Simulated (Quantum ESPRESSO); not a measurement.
# Carriers in AlGa7N8 (alloy, x = 0.875, one random ordering in a cell of 16 atoms, cell built by hand), part 2 of 7

Wanted: the gap, valleys, effective masses and constant-relaxation-time transport of AlGa7N8 (alloy, x = 0.875, one random ordering in a cell of 16 atoms, cell built by hand).

Quantum ESPRESSO 7.5; DFT PBEsol, scalar-relativistic, plane waves, GBRV ultrasoft pseudopotentials.

So far, gap on the ground-state mesh (eV): step 2 (a first look on a coarse mesh) 1.96.

The structure was built from a prototype and need not be the compound's stable phase.

### Step 3. Relaxation

Gaps and masses hang on the geometry, which is therefore relaxed at this level first.

Input file relax.in:

```
 &control
    calculation='vc-relax',
    prefix='x',
    outdir='./tmp',
    pseudo_dir='./pseudo',
    tprnfor=.true.,
    tstress=.true.,
    forc_conv_thr=2.0d-05,
    etot_conv_thr=1.0d-07,
    nstep=40,
 /
 &system
    ibrav=0,
    nat=16,
    ntyp=3,
    ecutwfc=45.0,
    ecutrho=270.0,
    occupations='fixed',
    nbnd=90,
 /
 &electrons
    conv_thr=1.0d-11,
    mixing_beta=0.7,
    electron_maxstep=100,
 /
 &ions
 /
 &cell
    press_conv_thr=0.1,
 /
ATOMIC_SPECIES
 Ga     69.7230  Ga.upf
 Al     26.9815  Al.upf
 N      14.0070  N.upf
CELL_PARAMETERS angstrom
     0.000000000    4.485000000    4.485000000
     4.485000000    0.000000000    4.485000000
     4.485000000    4.485000000    0.000000000
ATOMIC_POSITIONS crystal
 Ga     0.000000000   0.000000000   0.000000000
 Ga     0.000000000   0.500000000   0.000000000
 Ga     0.500000000   0.500000000   0.000000000
 Ga     0.500000000   0.000000000   0.000000000
 Ga     0.000000000   0.500000000   0.500000000
 Ga     0.000000000   0.000000000   0.500000000
 Ga     0.500000000   0.000000000   0.500000000
 Al     0.500000000   0.500000000   0.500000000
 N      0.875000000   0.375000000   0.875000000
 N      0.875000000   0.875000000   0.875000000
 N      0.375000000   0.875000000   0.875000000
 N      0.375000000   0.375000000   0.875000000
 N      0.875000000   0.875000000   0.375000000
 N      0.875000000   0.375000000   0.375000000
 N      0.375000000   0.375000000   0.375000000
 N      0.375000000   0.875000000   0.375000000
K_POINTS automatic
 6 6 6 0 0 0
```

Launch:

```sh
$ OMP_NUM_THREADS=1 mpirun -n 4 pw.x -nk 4 -in relax.in > relax.out
```

The program printed:

```text
[banner, memory and clock lines left out]
Program PWSCF v.7.5

     Message from routine setup:
     using ibrav=0 with symmetry is DISCOURAGED, use correct ibrav instead

     G-vector sticks info

     bravais-lattice index     =            0
     lattice parameter (alat)  =      11.9861  a.u.
     unit-cell volume          =    1217.6261 (a.u.)^3
     number of atoms/cell      =           16
     number of atomic types    =            3
     number of electrons       =       176.00
     number of Kohn-Sham states=           90
     kinetic-energy cutoff     =      45.0000  Ry
     charge density cutoff     =     270.0000  Ry
     scf convergence threshold =      1.0E-11
     mixing beta               =       0.7000
     number of iterations used =            8  plain     mixing
     energy convergence thresh.=      1.0E-07
     force convergence thresh. =      2.0E-05
     press convergence thresh. =      1.0E-01
     Exchange-correlation= SLA  PW   PSX  PSC
                           (   1   4  10   8   0   0   0)
     nstep                     =           40

     celldm(1)=  11.986056  celldm(2)=   0.000000  celldm(3)=   0.000000
     celldm(4)=   0.000000  celldm(5)=   0.000000  celldm(6)=   0.000000

     crystal axes: (cart. coord. in units of alat)
               a(1) = (   0.000000   0.707107   0.707107 )
               a(2) = (   0.707107   0.000000   0.707107 )
               a(3) = (   0.707107   0.707107   0.000000 )

     reciprocal axes: (cart. coord. in units 2 pi/alat)
               b(1) = ( -0.707107  0.707107  0.707107 )
               b(2) = (  0.707107 -0.707107  0.707107 )
               b(3) = (  0.707107  0.707107 -0.707107 )

     PseudoPot. # 1 for Ga read from file:
     ./pseudo/Ga.upf
     Pseudo is Ultrasoft + core correction, Zval = 19.0
     Using radial grid of  871 points,  6 beta functions with:
                l(1) =   0
                l(2) =   0
                l(3) =   1
                l(4) =   1
                l(5) =   2
                l(6) =   2
     Q(r) pseudized with  8 coefficients,  rinner =    1.250   1.250   1.250
                                                       1.250   1.250

     PseudoPot. # 2 for Al read from file:
     ./pseudo/Al.upf
     Pseudo is Ultrasoft + core correction, Zval =  3.0
     Using radial grid of  893 points,  3 beta functions with:
                l(1) =   0
                l(2) =   1
                l(3) =   2
     Q(r) pseudized with  8 coefficients,  rinner =    0.900   0.900   0.900
                                                       0.900   0.900

     PseudoPot. # 3 for N  read from file:
     ./pseudo/N.upf
     Pseudo is Ultrasoft + core correction, Zval =  5.0
     Using radial grid of  729 points,  4 beta functions with:
                l(1) =   0
                l(2) =   0
                l(3) =   1
                l(4) =   1
     Q(r) pseudized with  8 coefficients,  rinner =    0.900   0.900   0.900

     atomic species   valence    mass     pseudopotential
     Ga               19.00    69.72300     Ga( 1.00)
     Al                3.00    26.98150     Al( 1.00)
     N                 5.00    14.00700     N ( 1.00)

     24 Sym. Ops. (no inversion) found

   Cartesian axes

     site n.     atom                  positions (alat units)
         1        Ga     tau(   1) = (   0.0000000   0.0000000   0.0000000  )
         2        Ga     tau(   2) = (   0.3535534   0.0000000   0.3535534  )
         3        Ga     tau(   3) = (   0.3535534   0.3535534   0.7071068  )
         4        Ga     tau(   4) = (   0.0000000   0.3535534   0.3535534  )
         5        Ga     tau(   5) = (   0.7071068   0.3535534   0.3535534  )
         6        Ga     tau(   6) = (   0.3535534   0.3535534   0.0000000  )
         7        Ga     tau(   7) = (   0.3535534   0.7071068   0.3535534  )
         8        Al     tau(   8) = (   0.7071068   0.7071068   0.7071068  )
         9        N      tau(   9) = (   0.8838835   1.2374369   0.8838835  )
        10        N      tau(  10) = (   1.2374369   1.2374369   1.2374369  )
        11        N      tau(  11) = (   1.2374369   0.8838835   0.8838835  )
        12        N      tau(  12) = (   0.8838835   0.8838835   0.5303301  )
        13        N      tau(  13) = (   0.8838835   0.8838835   1.2374369  )
        14        N      tau(  14) = (   0.5303301   0.8838835   0.8838835  )
        15        N      tau(  15) = (   0.5303301   0.5303301   0.5303301  )
        16        N      tau(  16) = (   0.8838835   0.5303301   0.8838835  )

     number of k points=    16
                       cart. coord. in units 2pi/alat
        k(    1) = (   0.0000000   0.0000000   0.0000000), wk =   0.0092593
        k(    2) = (   0.1178511   0.1178511  -0.1178511), wk =   0.0740741
        k(    3) = (   0.2357023   0.2357023  -0.2357023), wk =   0.0740741
        k(    4) = (  -0.3535534  -0.3535534   0.3535534), wk =   0.0370370
        k(    5) = (   0.2357023   0.0000000  -0.0000000), wk =   0.0555556
        k(    6) = (   0.3535534   0.1178511  -0.1178511), wk =   0.2222222
        k(    7) = (  -0.2357023  -0.4714045   0.4714045), wk =   0.2222222
        k(    8) = (  -0.1178511  -0.3535534   0.3535534), wk =   0.2222222
        k(    9) = (   0.0000000  -0.2357023   0.2357023), wk =   0.1111111
        k(   10) = (   0.4714045   0.0000000  -0.0000000), wk =   0.0555556
        k(   11) = (  -0.1178511  -0.5892557   0.5892557), wk =   0.2222222
        k(   12) = (  -0.0000000  -0.4714045   0.4714045), wk =   0.1111111
        k(   13) = (  -0.7071068   0.0000000   0.0000000), wk =   0.0277778
        k(   14) = (  -0.2357023  -0.4714045   0.7071068), wk =   0.2222222
        k(   15) = (  -0.1178511  -0.3535534   0.5892557), wk =   0.2222222
        k(   16) = (  -0.7071068   0.2357023   0.0000000), wk =   0.1111111

     Dense  grid:    91305 G-vectors     FFT dimensions: (  64,  64,  64)

     Smooth grid:    49757 G-vectors     FFT dimensions: (  54,  54,  54)

     Initial potential from superposition of free atoms

     starting charge     168.9976, renormalised to     176.0000
     Starting wfcs are  120 randomized atomic wfcs

     per-process dynamical memory:   137.3 Mb

     Self-consistent Calculation

     iteration #  1     ecut=    45.00 Ry     beta= 0.70
     Davidson diagonalization with overlap
     ethr =  1.00E-02,  avg # of iterations =  2.7

     total energy              =   -3053.57985356 Ry
     estimated scf accuracy    <      32.84551739 Ry

     iteration #  2     ecut=    45.00 Ry     beta= 0.70
     Davidson diagonalization with overlap
     ethr =  1.00E-02,  avg # of iterations =  3.0

[...]
5        Ga     tau(   5) = (   0.7061475   0.3532707   0.3532707  )
         6        Ga     tau(   6) = (   0.3532707   0.3532707   0.0003938  )
         7        Ga     tau(   7) = (   0.3532707   0.7061475   0.3532707  )
         8        Al     tau(   8) = (   0.7065413   0.7065413   0.7065413  )
         9        N      tau(   9) = (   0.8831308   1.2364932   0.8831308  )
        10        N      tau(  10) = (   1.2364932   1.2364932   1.2364932  )
        11        N      tau(  11) = (   1.2364932   0.8831308   0.8831308  )
        12        N      tau(  12) = (   0.8796529   0.8796529   0.5334298  )
        13        N      tau(  13) = (   0.8831308   0.8831308   1.2364932  )
        14        N      tau(  14) = (   0.5334298   0.8796529   0.8796529  )
        15        N      tau(  15) = (   0.5334298   0.5334298   0.5334298  )
        16        N      tau(  16) = (   0.8796529   0.5334298   0.8796529  )

     number of k points=    16
                       cart. coord. in units 2pi/alat
[...]
k(    9) = (  -0.0000000  -0.2358909   0.2358909), wk =   0.1111111
        k(   10) = (   0.4717818   0.0000000  -0.0000000), wk =   0.0555556
        k(   11) = (  -0.1179454  -0.5897272   0.5897272), wk =   0.2222222
        k(   12) = (  -0.0000000  -0.4717818   0.4717818), wk =   0.1111111
        k(   13) = (  -0.7076727  -0.0000000   0.0000000), wk =   0.0277778
        k(   14) = (  -0.2358909  -0.4717818   0.7076727), wk =   0.2222222
        k(   15) = (  -0.1179454  -0.3538363   0.5897272), wk =   0.2222222
        k(   16) = (  -0.7076727   0.2358909  -0.0000000), wk =   0.1111111

     Dense  grid:    90945 G-vectors     FFT dimensions: (  64,  64,  64)

     Smooth grid:    49757 G-vectors     FFT dimensions: (  54,  54,  54)

     Initial potential from superposition of free atoms

     starting charge     168.9976, renormalised to     176.0000
     Starting wfcs are  120 randomized atomic wfcs

     per-process dynamical memory:   136.5 Mb

     Self-consistent Calculation

[...]
c_bands:  1 eigenvalues not converged
[...]
total energy              =   -3073.14878553 Ry
[...]
iteration # 10     ecut=    45.00 Ry     beta= 0.70
     Davidson diagonalization with overlap
     ethr =  2.99E-09,  avg # of iterations =  4.9

     total energy              =   -3073.14878756 Ry
     estimated scf accuracy    <       0.00000179 Ry

     iteration # 11     ecut=    45.00 Ry     beta= 0.70
     Davidson diagonalization with overlap
     ethr =  1.02E-09,  avg # of iterations =  2.0

     total energy              =   -3073.14878728 Ry
     estimated scf accuracy    <       0.00000153 Ry

     iteration # 12     ecut=    45.00 Ry     beta= 0.70
     Davidson diagonalization with overlap
     ethr =  8.69E-10,  avg # of iterations =  2.0

     total energy              =   -3073.14878759 Ry
     estimated scf accuracy    <          8.8E-09 Ry

     iteration # 13     ecut=    45.00 Ry     beta= 0.70
     Davidson diagonalization with overlap
     ethr =  4.99E-12,  avg # of iterations =  5.2

     total energy              =   -3073.14878759 Ry
     estimated scf accuracy    <          4.5E-09 Ry

     iteration # 14     ecut=    45.00 Ry     beta= 0.70
     Davidson diagonalization with overlap
     ethr =  2.53E-12,  avg # of iterations =  2.0

     total energy              =   -3073.14878759 Ry
     estimated scf accuracy    <          3.2E-10 Ry

     iteration # 15     ecut=    45.00 Ry     beta= 0.70
     Davidson diagonalization with overlap
     ethr =  1.80E-13,  avg # of iterations =  3.5

     total energy              =   -3073.14878759 Ry
     estimated scf accuracy    <          9.4E-12 Ry

     iteration # 16     ecut=    45.00 Ry     beta= 0.70
     Davidson diagonalization with overlap
     ethr =  1.00E-13,  avg # of iterations =  1.0

     total energy              =   -3073.14878759 Ry
     estimated scf accuracy    <          1.3E-12 Ry

     iteration # 17     ecut=    45.00 Ry     beta= 0.70
     Davidson diagonalization with overlap
     ethr =  1.00E-13,  avg # of iterations =  1.0

     End of self-consistent calculation

          k = 0.0000 0.0000 0.0000 (  6183 PWs)   bands (ev):

[...]
k = 0.1179 0.1179-0.1179 (  6180 PWs)   bands (ev):

[...]
k = 0.2359 0.2359-0.2359 (  6177 PWs)   bands (ev):

[...]
k = 0.2359 0.0000-0.0000 (  6182 PWs)   bands (ev):

[...]
k = 0.3538 0.1179-0.1179 (  6205 PWs)   bands (ev):

[...]
k =-0.2359-0.4718 0.4718 (  6202 PWs)   bands (ev):

[...]
k =-0.1179-0.3538 0.3538 (  6190 PWs)   bands (ev):

[...]
k =-0.0000-0.2359 0.2359 (  6169 PWs)   bands (ev):

[...]
13.6235  14.4371

          k = 0.4718 0.0000-0.0000 (  6182 PWs)   bands (ev):

[...]
14.3779  14.5848

          k =-0.1179-0.5897 0.5897 (  6195 PWs)   bands (ev):

[...]
14.9603  15.1199

          k =-0.0000-0.4718 0.4718 (  6233 PWs)   bands (ev):

[...]
15.3145  15.4857

          k =-0.7077-0.0000 0.0000 (  6218 PWs)   bands (ev):

[...]
15.0086  15.0531

          k =-0.2359-0.4718 0.7077 (  6181 PWs)   bands (ev):

[...]
14.6399  15.0797

          k =-0.1179-0.3538 0.5897 (  6190 PWs)   bands (ev):

[...]
15.3205  15.4257

          k =-0.7077 0.2359-0.0000 (  6198 PWs)   bands (ev):

[...]
-4.5652  -4.4526  -4.3574  -4.2243  -4.2227  -2.8820  -2.8715  -2.8679
    -2.8643  -2.8528  -2.8526  -2.8501  -2.8381  -2.8205  -2.8193  -2.8125
    -2.7885  -2.7802  -2.7601  -2.7569  -2.7400  -2.7106  -2.6983  -2.6876
    -2.6694  -2.6556  -2.6437  -2.6422  -2.6375  -2.6174  -2.6174  -2.6017
    -2.4584  -2.3922  -2.1726  -2.1108  -1.3470  -1.2905  -0.8922  -0.8661
     4.5689   4.6239   4.6419   4.9416   5.6535   5.8697   6.2206   6.2912
     6.4135   6.4777   6.5420   6.7868   7.6147   7.6815   7.8569   7.9123
     8.5212   8.6352   8.6623   8.7478   9.0932   9.1985   9.4328   9.5060
    15.3718  15.3727

     highest occupied, lowest unoccupied level (ev):    10.3555   12.3391

!    total energy              =   -3073.14878759 Ry
     estimated scf accuracy    <          1.3E-13 Ry

     The total energy is the sum of the following terms:
     one-electron contribution =   -2475.14208279 Ry
     hartree contribution      =    1329.71121806 Ry
     xc contribution           =    -384.10736412 Ry
     ewald contribution        =   -1543.61055874 Ry

     convergence has been achieved in  17 iterations

     Forces acting on atoms (cartesian axes, Ry/au):

[...]
atom    9 type  3   force =     0.00000323   -0.00000323    0.00000323
     atom   10 type  3   force =    -0.00000323   -0.00000323   -0.00000323
     atom   11 type  3   force =    -0.00000323    0.00000323    0.00000323
     atom   12 type  3   force =    -0.00000120   -0.00000120    0.00000120
     atom   13 type  3   force =     0.00000323    0.00000323   -0.00000323
     atom   14 type  3   force =     0.00000120   -0.00000120   -0.00000120
     atom   15 type  3   force =     0.00000120    0.00000120    0.00000120
     atom   16 type  3   force =    -0.00000120    0.00000120   -0.00000120

     Total force =     0.000014     Total SCF correction =     0.000001

     Computing stress (Cartesian axis) and pressure

          total   stress  (Ry/bohr**3)                   (kbar)     P=       -0.05
  -0.00000034  -0.00000000  -0.00000000           -0.05       -0.00       -0.00
   0.00000000  -0.00000034   0.00000000            0.00       -0.05        0.00
  -0.00000000   0.00000000  -0.00000034           -0.00        0.00       -0.05

     XML data file, charge density, pseudopotentials, collected wavefunctions
```

Wall time 11 min (4 MPI ranks of Arm Neoverse V1, shared host); peak memory 0.25 GiB; 44 min of CPU time.

Step by step:

| step | energy less that of the first step (eV) | largest force (eV/Å) | volume (Å³) |
| --- | --- | --- | --- |
| 1 | 0.0000 | 0.8944 | 180.43 |
| 2 | -0.0514 | 0.4828 | 180.12 |
| 3 | -0.0714 | 0.0316 | 179.94 |
| 4 | -0.0715 | 0.0049 | 180.00 |
| 5 | -0.0715 | 0.0019 | 180.00 |
| 6 | -0.0715 | 0.0002 | 180.00 |
| 7 | -0.0697 | 0.0001 | 180.00 |

| conventional cell, symmetrised | before | after | change |
| --- | --- | --- | --- |
| a (Å) | 8.970 | 8.963 | -0.1 % |
| b (Å) | 8.970 | 8.963 | -0.1 % |
| c (Å) | 8.970 | 8.963 | -0.1 % |
| volume (Å³/atom) | 11.28 | 11.25 | -0.2 % |

The atoms that moved most (Å, as changes of fractional coordinates times the final cell):

| atom | dx | dy | dz | length |
| --- | --- | --- | --- | --- |
| N15 | 0.022 | 0.022 | 0.022 | 0.039 |
| N16 | -0.022 | 0.022 | -0.022 | 0.039 |
| N12 | -0.022 | -0.022 | 0.022 | 0.039 |
| N14 | 0.022 | -0.022 | -0.022 | 0.039 |

Final coordinates:

```cif
data_structure
_symmetry_space_group_name_H-M 'P 1'
_symmetry_Int_Tables_number 1
_cell_length_a 6.3377
_cell_length_b 6.3377
_cell_length_c 6.3377
_cell_angle_alpha 60.000
_cell_angle_beta 60.000
_cell_angle_gamma 60.000
_cell_volume 180.00
loop_
_atom_site_label
_atom_site_type_symbol
_atom_site_fract_x
_atom_site_fract_y
_atom_site_fract_z
_atom_site_occupancy
Ga1 Ga 0.00000 0.00000 0.00000 1
Ga2 Ga 0.00028 0.49972 0.00028 1
Ga3 Ga 0.49972 0.49972 0.00028 1
Ga4 Ga 0.49972 0.00028 0.00028 1
Ga5 Ga 0.00028 0.49972 0.49972 1
Ga6 Ga 0.00028 0.00028 0.49972 1
Ga7 Ga 0.49972 0.00028 0.49972 1
Al8 Al 0.50000 0.50000 0.50000 1
N9 N 0.87503 0.37490 0.87503 1
N10 N 0.87503 0.87503 0.87503 1
N11 N 0.37490 0.87503 0.87503 1
N12 N 0.37749 0.37749 0.86752 1
N13 N 0.87503 0.87503 0.37490 1
N14 N 0.86752 0.37749 0.37749 1
N15 N 0.37749 0.37749 0.37749 1
N16 N 0.37749 0.86752 0.37749 1
```

Numbers from this step:

```yaml
free_energy: -41812.3193 eV
energy_per_atom: -2613.2700 eV
volume_per_atom: 11.25 Å³
pressure: -0.005 GPa
gap_on_the_ground_state_mesh: 1.984 eV
```

The relaxation ends with a largest force of 1.4e-4 eV/Å.

(Continued in part 3 of 7.)

[Launcher and loader lines and one remark on files are left out of these logs.]

[Logs are printed without paths, hosts, clocks, repeated set-up lines and the standing remarks that a program may print on its own settings, such as how far it seeks lower states.]

[Hosts, paths, dates, database ids (printed as entryN), source tags and the programs' standing remarks are cut or masked in the printed files.]
